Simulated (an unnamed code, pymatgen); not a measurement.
## Simulating diffraction from Na2CuNiO4

Aim: the powder lines of Na2CuNiO4, from the structure by a short script. The structure is made up (other elements in a known structure type) and was relaxed with DFT (PBE) in that symmetry; it need not be stable.

Library: pymatgen 2026.9.24; kinematic powder X-ray diffraction, neutral independent atoms without anomalous dispersion, Lorentz-polarisation factor of an unpolarised beam without monochromator. For the neutron runs: kinematic powder neutron diffraction, constant wavelength, bound coherent scattering lengths of natural elements, Lorentz factor 1/(sin² θ cos θ), nuclear scattering alone.

## Run 1: Cu Kα (mean) X-rays, λ = 1.54184 Å

File sample.cif:

```cif
data_sample
_cell_length_a 3.01223
_cell_length_b 3.01223
_cell_length_c 31.57091
_cell_angle_alpha 90.0000
_cell_angle_beta 90.0000
_cell_angle_gamma 120.0000
_space_group_name_H-M_alt 'R-3m'
_space_group_IT_number 166
loop_
_space_group_symop_operation_xyz
  'x,y,z'
  '-x,-y,-z'
  '-y,x-y,z'
  'y,-x+y,-z'
  '-x+y,-x,z'
  'x-y,x,-z'
  'y,x,-z'
  '-y,-x,z'
  'x-y,-y,-z'
  '-x+y,y,z'
  '-x,-x+y,-z'
  'x,x-y,z'
  'x+333333/1000000,y+666667/1000000,z+666667/1000000'
  '-x+333333/1000000,-y+666667/1000000,-z+666667/1000000'
  '-y+333333/1000000,x-y+666667/1000000,z+666667/1000000'
  'y+333333/1000000,-x+y+666667/1000000,-z+666667/1000000'
  '-x+y+333333/1000000,-x+666667/1000000,z+666667/1000000'
  'x-y+333333/1000000,x+666667/1000000,-z+666667/1000000'
  'y+333333/1000000,x+666667/1000000,-z+666667/1000000'
  '-y+333333/1000000,-x+666667/1000000,z+666667/1000000'
  'x-y+333333/1000000,-y+666667/1000000,-z+666667/1000000'
  '-x+y+333333/1000000,y+666667/1000000,z+666667/1000000'
  '-x+333333/1000000,-x+y+666667/1000000,-z+666667/1000000'
  'x+333333/1000000,x-y+666667/1000000,z+666667/1000000'
  'x+666667/1000000,y+333333/1000000,z+333333/1000000'
  '-x+666667/1000000,-y+333333/1000000,-z+333333/1000000'
  '-y+666667/1000000,x-y+333333/1000000,z+333333/1000000'
  'y+666667/1000000,-x+y+333333/1000000,-z+333333/1000000'
  '-x+y+666667/1000000,-x+333333/1000000,z+333333/1000000'
  'x-y+666667/1000000,x+333333/1000000,-z+333333/1000000'
  'y+666667/1000000,x+333333/1000000,-z+333333/1000000'
  '-y+666667/1000000,-x+333333/1000000,z+333333/1000000'
  'x-y+666667/1000000,-y+333333/1000000,-z+333333/1000000'
  '-x+y+666667/1000000,y+333333/1000000,z+333333/1000000'
  '-x+666667/1000000,-x+y+333333/1000000,-z+333333/1000000'
  'x+666667/1000000,x-y+333333/1000000,z+333333/1000000'
loop_
_atom_site_label
_atom_site_type_symbol
_atom_site_fract_x
_atom_site_fract_y
_atom_site_fract_z
_atom_site_occupancy
  Cu1 Cu 0.666667 0.333333 0.833333 1
  Ni1 Ni 0.000000 0.000000 0.000000 1
  Na1 Na 0.000000 0.000000 0.75004 1
  O1 O 0.666667 0.333333 0.69757 1
  O2 O 0.000000 0.000000 0.86731 1
```

Contents of run.py:

```python
from pymatgen.analysis.diffraction.xrd import XRDCalculator
from pymatgen.io.cif import CifParser

s = CifParser("sample.cif", occupancy_tolerance=1.01).parse_structures(primitive=False)[0]
print(s.composition.formula, "|", len(s), "sites | density %.3f g/cm^3" % s.density)
calc = XRDCalculator(wavelength="CuKa")
pat = calc.get_pattern(s, two_theta_range=(10, 85))
from math import pi
print("  2theta        Q        d        I  hkl")
for tt, d, i, hkls in zip(pat.x, pat.d_hkls, pat.y, pat.hkls):
    if i >= 0.1:
        print(f"{tt:8.3f} {2 * pi / d:8.4f} {d:8.4f} {i:8.2f}  " + " ".join("(" + " ".join(map(str, h["hkl"])) + ")x%d" % h["multiplicity"] for h in hkls))
```

```console
$ python run.py
```

```text
Na6 Cu3 Ni3 O12 | 24 sites | density 4.663 g/cm^3
  2theta        Q        d        I  hkl
  16.850   1.1941   5.2618    70.99  (0 0 0 6)x2
  34.078   2.3882   2.6309    17.85  (0 0 0 12)x2
  34.859   2.4412   2.5738    17.37  (1 0 -1 2)x12
  36.269   2.5367   2.4769    36.53  (1 0 -1 4)x12
  37.296   2.6060   2.4110     0.11  (1 0 -1 5)x12
  41.495   2.8872   2.1762   100.00  (1 0 -1 8)x12
  45.083   3.1244   2.0110     3.69  (1 0 -1 10)x12
  51.406   3.5348   1.7775     0.11  (1 0 -1 13)x12
  52.149   3.5823   1.7539     0.38  (0 0 0 18)x2
  53.730   3.6830   1.7060    12.67  (1 0 -1 14)x12
  58.665   3.9926   1.5737    27.06  (1 0 -1 16)x12
  61.576   4.1718   1.5061    27.88  (2 -1 -1 0)x6
  64.338   4.3393   1.4480     9.51  (2 -1 -1 6)x12
  69.616   4.6524   1.3505     8.63  (1 0 -1 20)x12
  71.754   4.7764   1.3155     3.64  (0 0 0 24)x2
  72.286   4.8070   1.3071    11.93  (2 -1 -1 12)x12
  72.749   4.8336   1.2999     1.95  (2 0 -2 2)x12
  73.605   4.8825   1.2869     4.83  (2 0 -2 4)x12
  75.632   4.9972   1.2574     4.71  (1 0 -1 22)x12
  76.997   5.0735   1.2384    12.36  (2 0 -2 8)x12
  79.509   5.2121   1.2055     0.85  (2 0 -2 10)x12
  84.859   5.4988   1.1426     0.88  (2 -1 -1 18)x12
```

Time and hardware: 1.2 s on 4 threads of Arm Neoverse V2 (shared host), peak memory 0.24 GiB.

22 lines are printed; the strongest is 018 at 41.49° (d = 2.176 Å).

## Run 2: Cu Kα (mean) X-rays, λ = 1.54184 Å

Changes to sample.cif:

```diff
@@ -58,2 +58,4 @@
-  O1 O 0.666667 0.333333 0.69757 1
-  O2 O 0.000000 0.000000 0.86731 1
+  O1 O 0.666667 0.333333 0.69757 0.95
+  S1 S 0.666667 0.333333 0.69757 0.05
+  O2 O 0.000000 0.000000 0.86731 0.95
+  S2 S 0.000000 0.000000 0.86731 0.05
```

```console
$ python run.py
```

```text
Na6 Cu3 Ni3 S0.6 O11.4 | 24 sites | density 4.728 g/cm^3
  2theta        Q        d        I  hkl
  16.850   1.1941   5.2618    70.84  (0 0 0 6)x2
  34.078   2.3882   2.6309    16.79  (0 0 0 12)x2
  34.859   2.4412   2.5738    16.80  (1 0 -1 2)x12
  36.269   2.5367   2.4769    33.81  (1 0 -1 4)x12
  37.296   2.6060   2.4110     0.11  (1 0 -1 5)x12
  41.495   2.8872   2.1762   100.00  (1 0 -1 8)x12
  45.083   3.1244   2.0110     3.37  (1 0 -1 10)x12
  51.406   3.5348   1.7775     0.12  (1 0 -1 13)x12
  52.149   3.5823   1.7539     0.31  (0 0 0 18)x2
  53.730   3.6830   1.7060    12.85  (1 0 -1 14)x12
  58.665   3.9926   1.5737    26.93  (1 0 -1 16)x12
  61.576   4.1718   1.5061    28.05  (2 -1 -1 0)x6
  64.338   4.3393   1.4480     9.51  (2 -1 -1 6)x12
  69.616   4.6524   1.3505     8.27  (1 0 -1 20)x12
  71.754   4.7764   1.3155     3.58  (0 0 0 24)x2
  72.286   4.8070   1.3071    11.16  (2 -1 -1 12)x12
  72.749   4.8336   1.2999     1.88  (2 0 -2 2)x12
  73.605   4.8825   1.2869     4.44  (2 0 -2 4)x12
  75.632   4.9972   1.2574     4.86  (1 0 -1 22)x12
  76.997   5.0735   1.2384    12.46  (2 0 -2 8)x12
  79.509   5.2121   1.2055     0.77  (2 0 -2 10)x12
  84.859   5.4988   1.1426     0.73  (2 -1 -1 18)x12
```

Run time: 1.2 s on 4 threads of Arm Neoverse V2 (shared host), peak memory 0.24 GiB.

22 lines are printed; the strongest is 018 at 41.49° (d = 2.176 Å), with S in place of O, at the fixed cell, x = 0.05.

## Run 3: Cu Kα (mean) X-rays, λ = 1.54184 Å

Changes to sample.cif:

```diff
@@ -58,4 +58,4 @@
-  O1 O 0.666667 0.333333 0.69757 0.95
-  S1 S 0.666667 0.333333 0.69757 0.05
-  O2 O 0.000000 0.000000 0.86731 0.95
-  S2 S 0.000000 0.000000 0.86731 0.05
+  O1 O 0.666667 0.333333 0.69757 0.9
+  S1 S 0.666667 0.333333 0.69757 0.1
+  O2 O 0.000000 0.000000 0.86731 0.9
+  S2 S 0.000000 0.000000 0.86731 0.1
```

```console
$ python run.py
```

```text
Na6 Cu3 Ni3 S1.2 O10.8 | 24 sites | density 4.792 g/cm^3
  2theta        Q        d        I  hkl
  16.850   1.1941   5.2618    70.70  (0 0 0 6)x2
  34.078   2.3882   2.6309    15.78  (0 0 0 12)x2
  34.859   2.4412   2.5738    16.25  (1 0 -1 2)x12
  36.269   2.5367   2.4769    31.26  (1 0 -1 4)x12
  37.296   2.6060   2.4110     0.11  (1 0 -1 5)x12
  41.495   2.8872   2.1762   100.00  (1 0 -1 8)x12
  45.083   3.1244   2.0110     3.06  (1 0 -1 10)x12
  51.406   3.5348   1.7775     0.13  (1 0 -1 13)x12
  52.149   3.5823   1.7539     0.25  (0 0 0 18)x2
  53.730   3.6830   1.7060    13.03  (1 0 -1 14)x12
  58.665   3.9926   1.5737    26.81  (1 0 -1 16)x12
  61.576   4.1718   1.5061    28.23  (2 -1 -1 0)x6
  64.338   4.3393   1.4480     9.50  (2 -1 -1 6)x12
  69.616   4.6524   1.3505     7.93  (1 0 -1 20)x12
  71.754   4.7764   1.3155     3.52  (0 0 0 24)x2
  72.286   4.8070   1.3071    10.44  (2 -1 -1 12)x12
  72.749   4.8336   1.2999     1.81  (2 0 -2 2)x12
  73.605   4.8825   1.2869     4.08  (2 0 -2 4)x12
  75.632   4.9972   1.2574     5.01  (1 0 -1 22)x12
  76.997   5.0735   1.2384    12.56  (2 0 -2 8)x12
  79.509   5.2121   1.2055     0.70  (2 0 -2 10)x12
  84.859   5.4988   1.1426     0.60  (2 -1 -1 18)x12
```

It took 1.2 s on 4 threads of Arm Neoverse V2 (shared host), peak memory 0.24 GiB.

22 lines are printed; the strongest is 018 at 41.49° (d = 2.176 Å), with S in place of O, at the fixed cell, x = 0.1.

## Run 4: Cu Kα (mean) X-rays, λ = 1.54184 Å

Changes to sample.cif:

```diff
@@ -58,4 +58,4 @@
-  O1 O 0.666667 0.333333 0.69757 0.9
-  S1 S 0.666667 0.333333 0.69757 0.1
-  O2 O 0.000000 0.000000 0.86731 0.9
-  S2 S 0.000000 0.000000 0.86731 0.1
+  O1 O 0.666667 0.333333 0.69757 0.8
+  S1 S 0.666667 0.333333 0.69757 0.2
+  O2 O 0.000000 0.000000 0.86731 0.8
+  S2 S 0.000000 0.000000 0.86731 0.2
```

```console
$ python run.py
```

```text
Na6 Cu3 Ni3 S2.4 O9.6 | 24 sites | density 4.921 g/cm^3
  2theta        Q        d        I  hkl
  16.850   1.1941   5.2618    70.41  (0 0 0 6)x2
  34.078   2.3882   2.6309    13.91  (0 0 0 12)x2
  34.859   2.4412   2.5738    15.21  (1 0 -1 2)x12
  36.269   2.5367   2.4769    26.61  (1 0 -1 4)x12
  37.296   2.6060   2.4110     0.12  (1 0 -1 5)x12
  41.495   2.8872   2.1762   100.00  (1 0 -1 8)x12
  45.083   3.1244   2.0110     2.51  (1 0 -1 10)x12
  51.406   3.5348   1.7775     0.14  (1 0 -1 13)x12
  52.149   3.5823   1.7539     0.16  (0 0 0 18)x2
  53.730   3.6830   1.7060    13.37  (1 0 -1 14)x12
  58.665   3.9926   1.5737    26.58  (1 0 -1 16)x12
  61.576   4.1718   1.5061    28.56  (2 -1 -1 0)x6
  64.338   4.3393   1.4480     9.50  (2 -1 -1 6)x12
  69.616   4.6524   1.3505     7.28  (1 0 -1 20)x12
  71.754   4.7764   1.3155     3.41  (0 0 0 24)x2
  72.286   4.8070   1.3071     9.10  (2 -1 -1 12)x12
  72.749   4.8336   1.2999     1.69  (2 0 -2 2)x12
  73.605   4.8825   1.2869     3.42  (2 0 -2 4)x12
  75.632   4.9972   1.2574     5.30  (1 0 -1 22)x12
  76.997   5.0735   1.2384    12.75  (2 0 -2 8)x12
  79.509   5.2121   1.2055     0.56  (2 0 -2 10)x12
  84.859   5.4988   1.1426     0.39  (2 -1 -1 18)x12
```

Run time: 1.2 s on 4 threads of Arm Neoverse V2, on a shared host, peak memory 0.24 GiB.

22 lines are printed; the strongest is 018 at 41.49° (d = 2.176 Å), with S in place of O, at the fixed cell, x = 0.2.

## Run 5: neutrons of λ = 1 Å

Changes to sample.cif:

```diff
@@ -58,4 +58,2 @@
-  O1 O 0.666667 0.333333 0.69757 0.8
-  S1 S 0.666667 0.333333 0.69757 0.2
-  O2 O 0.000000 0.000000 0.86731 0.8
-  S2 S 0.000000 0.000000 0.86731 0.2
+  O1 O 0.666667 0.333333 0.69757 1
+  O2 O 0.000000 0.000000 0.86731 1
```

File run.py:

```python
from pymatgen.analysis.diffraction.neutron import NDCalculator
from pymatgen.io.cif import CifParser

s = CifParser("sample.cif", occupancy_tolerance=1.01).parse_structures(primitive=False)[0]
print(s.composition.formula, "|", len(s), "sites | density %.3f g/cm^3" % s.density)
calc = NDCalculator(wavelength=1)
pat = calc.get_pattern(s, two_theta_range=(1, 40))
print("two_theta,d_spacing,intensity,reflections")
for tt, d, i, hkls in zip(pat.x, pat.d_hkls, pat.y, pat.hkls):
    if i < 1:
        continue
    print(f"{tt:.3f},{d:.4f},{i:.2f}," + " ".join("(" + " ".join(map(str, h["hkl"])) + ")x%d" % h["multiplicity"] for h in hkls))
```

```console
$ python run.py
```

```text
Na6 Cu3 Ni3 O12 | 24 sites | density 4.663 g/cm^3
two_theta,d_spacing,intensity,reflections
5.447,10.5236,3.15,(0 0 0 3)x2
10.905,5.2618,31.37,(0 0 0 6)x2
21.911,2.6309,1.31,(0 0 0 12)x2
22.404,2.5738,4.28,(1 0 -1 2)x12
26.566,2.1762,100.00,(1 0 -1 8)x12
34.085,1.7060,22.29,(1 0 -1 14)x12
37.050,1.5737,38.69,(1 0 -1 16)x12
38.778,1.5061,54.97,(2 -1 -1 0)x6
```

Time and hardware: 1.2 s on 4 threads of Arm Neoverse V2, with other jobs on the host, peak memory 0.24 GiB.

8 lines are printed; the strongest is 018 at 26.57° (d = 2.176 Å).

**Reading.** The cell of run 1 is trigonal, R-3m. All indices obey -h+k+l=3n, so the lattice is rhombohedrally centred (R). The space group sets no further condition on zones or rows. Absences alone leave R3, R-3, R32, R3m and R-3m; intensities must choose among them. pymatgen writes hexagonal indices with four numbers and prints one member of each family of equal d, which need not be the member that the centring allows; its multiplicities count absent members too.

[Logs are printed without paths, hosts, clocks, repeated set-up lines and the standing remarks that a program may print on its own settings, such as how far it seeks lower states.]

[A formula made up here can match a known compound.]
